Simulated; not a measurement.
# Stack of 1T-CrTe2 under 1T-PtSSe, shifted by two thirds of the diagonal in a perpendicular field, part 3 of 4

Wanted: the out-of-plane response of the stack of 1T-CrTe2 under 1T-PtSSe, shifted by two thirds of the diagonal. A positive field points along +c.

Plane-wave DFT, PBE-D4, built-in PAW.

So far. Step 6 (Single point, field 0.5 V/Å): The dipole is 0.311 e·Å, 0.358 e·Å from its value without field. Step 7 (Atoms held, field -0.3 V/Å): The dipole is -0.259 e·Å, -0.212 e·Å from its value without field.

### 8. Response, atoms held

This step: plane-wave DFT, PBE-D4, built-in PAW; response to a field along the normal, atoms held.

The dipoles give the slope, and the difference of two potentials shows where the field is screened.

This step gave:

```yaml
equivalent_conductor_thickness_p_eps_0ae: 11.26 Å
distance_between_the_outer_atoms: 9.631 Å
```

Dipole of the cell against applied field:

```tsv
applied field (V/Å)	dipole of the cell (e·Å)
-0.300	-0.259
-0.100	-0.117
0.000	-0.0465
0.100	0.0243
0.500	0.311
```

Total moment against applied field:

```tsv
applied field (V/Å)	total moment (μB)
-0.300	2.44
-0.100	2.44
0.000	2.44
0.100	2.44
0.500	2.44
```

Local field over the applied field, running mean. From the potentials at -0.1 and 0.1 V/Å; running mean over 2.5 Å. Table of local field over applied field by z:

```tsv
z (Å)	local field over applied field
4.5	0.997
5.0	0.990
5.5	0.974
6.0	0.935
6.5	0.852
7.0	0.712
7.5	0.541
8.0	0.367
8.5	0.208
9.0	0.0926
9.5	0.0440
10.0	0.0276
10.5	0.0183
11.0	0.0210
11.5	0.0269
12.0	0.0309
12.5	0.0636
13.0	0.129
13.5	0.194
14.0	0.238
14.5	0.249
15.0	0.219
15.5	0.153
16.0	0.0836
16.5	0.0355
17.0	0.0137
17.5	0.0201
18.0	0.0609
18.5	0.149
19.0	0.289
19.5	0.463
20.0	0.639
20.5	0.794
21.0	0.906
21.5	0.962
22.0	0.986
22.5	0.995
23.0	0.998
23.5	1.000
```

Electrons, planar mean, per unit field. Induced electron density against z:

```tsv
z (Å)	induced electron density (e/Å³ per V/Å)
4.5	1.5e-5
5.0	4.4e-5
5.5	1.2e-4
6.0	3.2e-4
6.5	8.0e-4
7.0	0.00180
7.5	0.00317
8.0	0.00302
8.5	8.6e-4
9.0	5.6e-4
9.5	5.2e-4
10.0	-5.5e-4
10.5	-2.4e-4
11.0	5.5e-4
11.5	-7.6e-5
12.0	-1.4e-4
12.5	-1.4e-4
13.0	-8.3e-4
13.5	-0.00188
14.0	-9.4e-4
14.5	5.1e-4
15.0	0.00159
15.5	0.00111
16.0	7.0e-4
16.5	2.9e-4
17.0	-2.2e-4
17.5	-1.3e-4
18.0	-3.6e-5
18.5	-0.00121
19.0	-0.00174
19.5	-0.00333
20.0	-0.00256
20.5	-0.00121
21.0	-4.8e-4
21.5	-1.8e-4
22.0	-6.1e-5
22.5	-2.1e-5
23.0	-6.6e-6
23.5	-2.1e-6
```

By hand: between -0.1 and 0.1 V/Å the dipole changes by 0.1416 e·Å, a slope of 0.7078 e·Å²/V. A perfect conductor of thickness t has p = ε₀AEt, so t = 180.95 × 0.7078 / 11.373 = 11.26 Å (e/ε₀ = 180.95 V·Å, A in Å²).

The induced dipole is that of a conductor 11.26 Å thick.

### 9. Relaxing in the field, field 0.1 V/Å

This step: plane-wave DFT, PBE-D4, built-in PAW.

Now the atoms may follow the field. A weak field makes forces of meV/Å to tens of meV/Å, so the force tolerance is set well below the usual one.

The input, input.yaml:

```yaml
crystal:
  lattice:
    - [3.6238402868, 0.0, 0.0]
    - [-1.8119201434, 3.1383377476, 0.0]
    - [0.0, 0.0, 27.6312921604]
  atoms:
    - { symbol: Te, position: [0.6666666667, 0.3333333333, 0.3257176663], spin: -0.13 }
    - { symbol: Cr, position: [0.0, 0.0, 0.3864275114], spin: 2.6 }
    - { symbol: Te, position: [0.3333333333, 0.6666666667, 0.4466959554], spin: -0.13 }
    - { symbol: Se, position: [0.3333333333, 0.6666666667, 0.5814177225] }
    - { symbol: Pt, position: [0.6666666667, 0.3333333333, 0.6302739722] }
    - { symbol: S, position: [0.0, 0.0, 0.6742823337] }
magnetization:
  spin_polarized: true
kpoints:
  mp_grid: { grid: [12, 12, 1] }
hamiltonian:
  xc: pbe
  dispersion: d4
scf:
  occupations: { method: fermi_dirac, width: 0.02585 }
  convergence: { dr2_threshold: 1.0e-10 }
efield:
  axis: 3
  dipole_correction: true
  ramp_position: 0.9548
  ramp_width: 0.0785
  amplitude: 0.1
relax:
  f_tol: 0.001
  max_steps: 60
output:
  write_potential: true
  write_density: true
  volumetric_format: npy
```

Command:

```
$ dft run input.yaml --threads 4 --pin off --max-ram 12288MiB --backend cpu --events-out ev --progress --plain --runs-dir out
```

Numbers of over 12 decimals in the logs are rounded to 6 here.

What it wrote:

```text
[...]
Crystal: 6 atoms, lattice volume = 314.246 Å³
Basis set: ecut = 420 eV, 6033 PW (Γ), exchange–correlation on 50×50×384 points (8 copies of the dense FFT grid, shifted against one another)
Bands: 54, of which v1, the nominal top of the filled ones, is band 43 counted from 1 (42 counted from 0)
Symmetry: 6 space group operations
k-points: 19 of 144 (time reversal used)
[...]
Starting moments: Σ|m| = 2.86 μB on 3 of 6 sites
[...]
SCF iter   1: F=—  HF=-36237.374397 eV  |F-HF|=—  |Δ(HF+E_count)|=         —  Δρ=2.69e-2 (↑2.69e-2 ↓2.62e-2)  dr2=9.54e0  dr2_m=6.90e-2  M=2.184 μB ∫|m|=2.699 μB  β_m=1.00  ethr=3.10e-3  p=0.075 e·Å  D=4.33e-2 V/Å  ΔV_dip=-1.20 eV  dr2_dipole=2.27e-2  V_vac-E_F(+/−)=5.72/4.44 eV  ⟨swp⟩=10.7  Hψ=9617  notcnv=0
[...]
SCF iter  19: F=-36235.768266 eV  HF=-36235.768266 eV  |F-HF|=1.46e-11  |Δ(HF+E_count)|=  7.28e-12  Δρ=1.06e-7 (↑1.06e-7 ↓5.76e-8)  dr2=1.45e-11  dr2_m=1.81e-11  M=2.382 μB ∫|m|=3.273 μB  ethr=1.00e-12  p=0.025 e·Å  D=1.42e-2 V/Å  ΔV_dip=-0.39 eV  dr2_dipole=2.61e-14  V_vac-E_F(+/−)=6.46/4.37 eV  ⟨swp⟩=5.0  Hψ=8151  notcnv=0
SCF 1 converged in 19 iterations: F = -36235.768266 eV  dr2 = 1.45e-11
[...]
relax step   1: F+E_penalty+E_count = -36235.76826551 eV  Δ(F+E_penalty+E_count) = +0.000e0 eV  max|allowed force component| = 1.015e-2 eV/Å  Δτ_max = 0.0000 Å  (19 SCF iters, accepted)
[...]
SCF iter  11: F=-36235.768266 eV  HF=-36235.768266 eV  |F-HF|=7.28e-12  |Δ(HF+E_count)|=   2.38e-9  Δρ=6.79e-8 (↑6.79e-8 ↓3.11e-8)  dr2=1.27e-11  dr2_m=5.39e-12  M=2.379 μB ∫|m|=3.269 μB  ethr=1.00e-12  p=0.025 e·Å  D=1.43e-2 V/Å  ΔV_dip=-0.39 eV  dr2_dipole=2.10e-13  V_vac-E_F(+/−)=6.46/4.37 eV  ⟨swp⟩=5.5  Hψ=9031  notcnv=0
SCF 2 converged in 11 iterations: F = -36235.768266 eV  dr2 = 1.27e-11
relax step   2: F+E_penalty+E_count = -36235.76826604 eV  Δ(F+E_penalty+E_count) = -5.301e-7 eV  max|allowed force component| = 9.372e-3 eV/Å  Δτ_max = 0.0034 Å  (11 SCF iters, accepted)
SCF iter   1: F=—  HF=-36235.768118 eV  |F-HF|=—  |Δ(HF+E_count)|=         —  Δρ=6.38e-5 (↑6.38e-5 ↓5.07e-5)  dr2=8.01e-6  dr2_m=3.94e-6  M=2.380 μB ∫|m|=3.271 μB  β_m=1.00  ethr=1.03e-7  p=0.025 e·Å  D=1.43e-2 V/Å  ΔV_dip=-0.39 eV  dr2_dipole=9.55e-9  V_vac-E_F(+/−)=6.46/4.37 eV  ⟨swp⟩=2.1  Hψ=3643  notcnv=0  defer=194
[...]
SCF iter  10: F=-36235.768276 eV  HF=-36235.768276 eV  |F-HF|=1.03e-9  |Δ(HF+E_count)|=   1.86e-9  Δρ=1.10e-7 (↑1.10e-7 ↓4.58e-8)  dr2=3.21e-11  dr2_m=1.00e-11  M=2.380 μB ∫|m|=3.271 μB  ethr=1.00e-12  p=0.025 e·Å  D=1.43e-2 V/Å  ΔV_dip=-0.39 eV  dr2_dipole=6.77e-15  V_vac-E_F(+/−)=6.46/4.37 eV  ⟨swp⟩=5.1  Hψ=8969  notcnv=0
SCF 3 converged in 10 iterations: F = -36235.768276 eV  dr2 = 3.21e-11
relax step   3: F+E_penalty+E_count = -36235.76827572 eV  Δ(F+E_penalty+E_count) = -9.675e-6 eV  max|allowed force component| = 1.113e-3 eV/Å  Δτ_max = 0.0020 Å  (10 SCF iters, accepted)
[...]
relax step   4: F+E_penalty+E_count = -36235.76827552 eV  Δ(F+E_penalty+E_count) = +1.988e-7 eV  max|allowed force component| = 3.036e-3 eV/Å  Δτ_max = 0.0004 Å  (8 SCF iters, rejected (line search))
[...]
relax step   5: F+E_penalty+E_count = -36235.76827601 eV  Δ(F+E_penalty+E_count) = -2.966e-7 eV  max|allowed force component| = 4.756e-4 eV/Å  Δτ_max = 0.0002 Å  (8 SCF iters, accepted)
SCF iter   1: F=—  HF=-36235.768125 eV  |F-HF|=—  |Δ(HF+E_count)|=         —  Δρ=6.43e-5 (↑6.43e-5 ↓5.72e-5)  dr2=1.01e-5  dr2_m=2.77e-6  M=2.380 μB ∫|m|=3.271 μB  β_m=1.00  ethr=8.95e-8  p=0.025 e·Å  D=1.43e-2 V/Å  ΔV_dip=-0.39 eV  dr2_dipole=1.55e-8  V_vac-E_F(+/−)=6.46/4.37 eV  ⟨swp⟩=2.3  Hψ=3965  notcnv=0  defer=194
[...]
SCF iter  10: F=-36235.768276 eV  HF=-36235.768276 eV  |F-HF|=1.38e-10  |Δ(HF+E_count)|=  8.08e-10  Δρ=3.80e-8 (↑3.80e-8 ↓2.76e-8)  dr2=1.39e-11  dr2_m=1.91e-13  M=2.380 μB ∫|m|=3.271 μB  ethr=1.00e-12  p=0.025 e·Å  D=1.43e-2 V/Å  ΔV_dip=-0.39 eV  dr2_dipole=1.12e-13  V_vac-E_F(+/−)=6.46/4.37 eV  ⟨swp⟩=5.0  Hψ=8887  notcnv=0
SCF 6 converged in 10 iterations: F = -36235.768276 eV  dr2 = 1.39e-11
relax step   6: F+E_penalty+E_count = -36235.76827631 eV  Δ(F+E_penalty+E_count) = -2.917e-7 eV  max|allowed force component| = 6.389e-4 eV/Å  Δτ_max = 0.0011 Å  (10 SCF iters, accepted)
[...]
the band table was solved once a step of the walk had ended and its energy, with any forces and stress, was formed, with the checks that follow a solve (11590 applications of the Hamiltonian). They found nothing against the state; the energy, forces and stress were not computed again (output.eigenvalues in the input reference)
[...]
SCF converged after 10 iterations
Stability not checked: this state was not tested for a lower state beside it, because the mixer in use, unlike msr1, does not test its closes by its own steps (another_mixer; see scf.mixing.algorithm and scf.lower_state_search)
Magnetization: 2.3804 μB (44.1902 up, 41.8098 down)
Absolute magnetization: 3.2750 μB (∫|ρ↑−ρ↓|, with the PAW one-centre terms)
[...]
Per-site moments (μB) at R_I (Å): [(-0.133814, 1.106086), (2.593950, 1.102629), (-0.127382, 1.102629), (-0.00192876, 1.027059), (-0.000510724, 0.998239), (-0.0017897, 0.998239)]
Free energy (F): -36235.768276 eV
[...]
Internal energy: -36235.763477 eV  (E = F + TS)
E sigma→0 (E₀):  -36235.765877 eV
Entropy (-TS):   -0.004799 eV (-0.800 meV/atom)
Fermi energy:    1.597354 eV
Dipole field:    D = 0.014255 V/Å  (p = 0.024755 e·Å, saw-weighted, corrected)
Work function:   not extracted (applied field tilts the vacuum); planar V_es + V_field profile in the machine report
[...]
--- Forces (eV/Å), atoms counted from 1 ---
  atom   1  Te     0.00000000    -0.00000000     0.00034103
  atom   2  Cr    -0.00000000     0.00000000     0.00029597
  atom   3  Te     0.00000000     0.00000000    -0.00043323
  atom   4  Se     0.00000000    -0.00000000     0.00037164
  atom   5  Pt    -0.00000000     0.00000000     0.00006424
  atom   6  S     -0.00000000     0.00000000    -0.00063881
  max |Σ_I F_I| component: 8.44e-7 eV/Å
--- Band table (eV; the first three rows and the last of 38) ---
  k-point 0 ↑: bands = [... 39 lower, 0.5435, 0.9671, 0.9671, 0.9775, 3.3457, 3.3457, 4.1770, 4.1770, ... 7 higher]
  k-point 1 ↑: bands = [... 39 lower, 0.5980, 0.9892, 1.0231, 1.1277, 2.8568, 3.2424, 3.7072, 4.0594, ... 7 higher]
  k-point 2 ↑: bands = [... 39 lower, 0.5886, 0.9618, 1.0842, 1.2587, 2.0565, 2.9153, 2.9310, 3.4073, ... 7 higher]
  k-point 18 ↓: bands = [... 39 lower, -0.0812, 0.3179, 0.3602, 2.7478, 3.2586, 3.6284, 3.7084, 3.7262, ... 7 higher]
--- Relaxed structure (6 steps of the walk, 5 accepted, 0 SCFs on fresh bases) ---
  F+E_penalty+E_count = -36235.76827631 eV   max|allowed force component| = 6.389e-4 eV/Å
  atoms:
    - { symbol: Te, position: [0.666667, 0.333333, 0.325783] }
    - { symbol: Cr, position: [0, 0, 0.386478] }
    - { symbol: Te, position: [0.333333, 0.666667, 0.446687] }
    - { symbol: Se, position: [0.333333, 0.666667, 0.581385] }
    - { symbol: Pt, position: [0.666667, 0.333333, 0.630235] }
    - { symbol: S, position: [0, 0, 0.674246] }
```

The job ended after 55 s (4 threads of Intel Xeon Gold 6455B (Sapphire Rapids), shared host; peak memory 1.1 GiB).

Hardly anything moved in the relaxation; the energy changed by under 0.2 meV an atom.

Numbers from this step:

* energy at zero smearing: -36235.7659 eV
* total moment: 2.380 μB
* site moments: -0.1338, 2.594, -0.1274, -0.001929, -5.11e-4, -0.001790 μB
* dipole along the normal: 0.02475 e·Å

The relaxation took 6 steps and lowered the energy by 1.1e-5 eV; the largest force on the free atoms ends at 6.4e-4 eV/Å.

The dipole is 0.0248 e·Å, 0.0713 e·Å from its value without field.

### 10. Relaxing in the field, field -0.1 V/Å

The opposite sign, again from the field-free geometry; the difference of the two cancels what relaxes without a field.

Edit input.yaml of step 9 so:

```diff
@@ -27,3 +27,3 @@
   ramp_width: 0.0785
-  amplitude: 0.1
+  amplitude: -0.1
 relax:
```

What it wrote:

```text
[...]
Crystal: 6 atoms, lattice volume = 314.246 Å³
Basis set: ecut = 420 eV, 6033 PW (Γ), exchange–correlation on 50×50×384 points (8 copies of the dense FFT grid, shifted against one another)
Bands: 54, of which v1, the nominal top of the filled ones, is band 43 counted from 1 (42 counted from 0)
Symmetry: 6 space group operations
[...]
F+E_penalty+E_count = -36235.77750022 eV   max|allowed force component| = 6.092e-4 eV/Å
  atoms:
    - { symbol: Te, position: [0.666667, 0.333333, 0.325744] }
    - { symbol: Cr, position: [0, 0, 0.386417] }
    - { symbol: Te, position: [0.333333, 0.666667, 0.446671] }
    - { symbol: Se, position: [0.333333, 0.666667, 0.581412] }
    - { symbol: Pt, position: [0.666667, 0.333333, 0.630280] }
    - { symbol: S, position: [0, 0, 0.674292] }
[key lines of the parts left out:]
SCF converged after 11 iterations
Magnetization: 2.3819 μB (44.1910 up, 41.8090 down)
Free energy (F): -36235.777500 eV
Fermi energy:    1.667678 eV
Dipole field:    D = -0.067317 V/Å  (p = -0.116906 e·Å, saw-weighted, corrected)
```

It took 36 s on 4 threads; peak memory 1.1 GiB; 2.3 min of CPU time.

No atom moved by 0.005 Å in the relaxation.

This step gave:

- energy at zero smearing: -36235.7751 eV
- total moment: 2.382 μB
- site moments: -0.1340, 2.594, -0.1277, -0.001303, 7.45e-5, -0.001004 μB
- dipole along the normal: -0.1169 e·Å

The relaxation took 3 steps and lowered the energy by 4.5e-6 eV; the largest force on the free atoms ends at 6.1e-4 eV/Å.

The dipole is -0.117 e·Å, -0.0704 e·Å from its value without field.

### 11. Response, atoms relaxed

This step: plane-wave DFT, PBE-D4, built-in PAW; response to a field along the normal, atoms relaxed.

The same analysis on the two relaxed runs holds the ionic part too; their mesh is coarser, so small differences from the held value can come from that.

Numbers from this step:

| Quantity | Value |
| --- | --- |
| equivalent conductor thickness p/(ε₀AE) | 11.27 Å |

The dipole of the cell by applied field:

```tsv
applied field (V/Å)	dipole of the cell (e·Å)
-0.1000	-0.117
0.1000	0.0248
```

The total moment stays at 2.38 μB for applied field from -0.1 to 0.1 V/Å.

Local field over the applied field, running mean. From the potentials at -0.1 and 0.1 V/Å; running mean over 2.5 Å. The local field over applied field by z:

```tsv
z (Å)	local field over applied field
4.5	0.997
5.0	0.991
5.5	0.975
6.0	0.938
6.5	0.864
7.0	0.728
7.5	0.524
8.0	0.388
8.5	0.216
9.0	0.104
9.5	0.0204
10.0	0.00965
10.5	-0.0204
11.0	0.00286
11.5	0.00857
12.0	0.0260
12.5	0.0933
13.0	0.141
13.5	0.193
14.0	0.213
14.5	0.250
15.0	0.209
15.5	0.116
16.0	0.0694
16.5	0.0694
17.0	0.0368
17.5	0.0456
18.0	0.135
18.5	0.178
19.0	0.273
19.5	0.447
20.0	0.626
20.5	0.759
21.0	0.895
21.5	0.960
22.0	0.986
22.5	0.995
23.0	0.998
23.5	0.999
```

Electrons, planar mean, per unit field. Table of induced electron density by z:

z (Å), induced electron density (e/Å³ per V/Å) and a bar from the least value:
```
      4.5     0.0000 #############
      5.0     0.0000 #############
      5.5     0.0001 ##############
      6.0     0.0003 ##############
      6.5     0.0008 ##############
      7.0     0.0016 ###############
      7.5     0.0026 ################
      8.0     0.0013 ##############
      8.5    -0.0086 ######
      9.0     0.0000 #############
      9.5     0.0090 #####################
     10.0    -0.0065 ########
     10.5    -0.0159 
     11.0     0.0197 ##############################
     11.5     0.0024 ###############
     12.0    -0.0039 ##########
     12.5     0.0033 ################
     13.0     0.0016 ###############
     13.5    -0.0013 ############
     14.0    -0.0007 #############
     14.5     0.0008 ##############
     15.0     0.0025 ################
     15.5     0.0058 ##################
     16.0     0.0070 ###################
     16.5    -0.0038 ##########
     17.0     0.0104 ######################
     17.5    -0.0032 ###########
     18.0    -0.0081 #######
     18.5    -0.0034 ###########
     19.0    -0.0031 ###########
     19.5    -0.0055 #########
     20.0    -0.0032 ###########
     20.5    -0.0013 ############
     21.0    -0.0005 #############
     21.5    -0.0002 #############
     22.0    -0.0001 #############
     22.5     0.0000 #############
     23.0     0.0000 #############
     23.5     0.0000 #############
```

The induced dipole is that of a conductor 11.27 Å thick.

(Part 3 of 4 ends here.)

[Logs are printed without paths, hosts, clocks, repeated set-up lines and the standing remarks that a program may print on its own settings, such as how far it seeks lower states.]

[Hosts, paths, dates, database ids (printed as entryN), source tags and the programs' standing remarks are cut or masked in the printed files.]

[Maps of the electrostatic potential energy from the program leave out the sawtooth potential of an applied field or a dipole correction, so their vacuum need not be flat; planar profiles and work functions include it.]
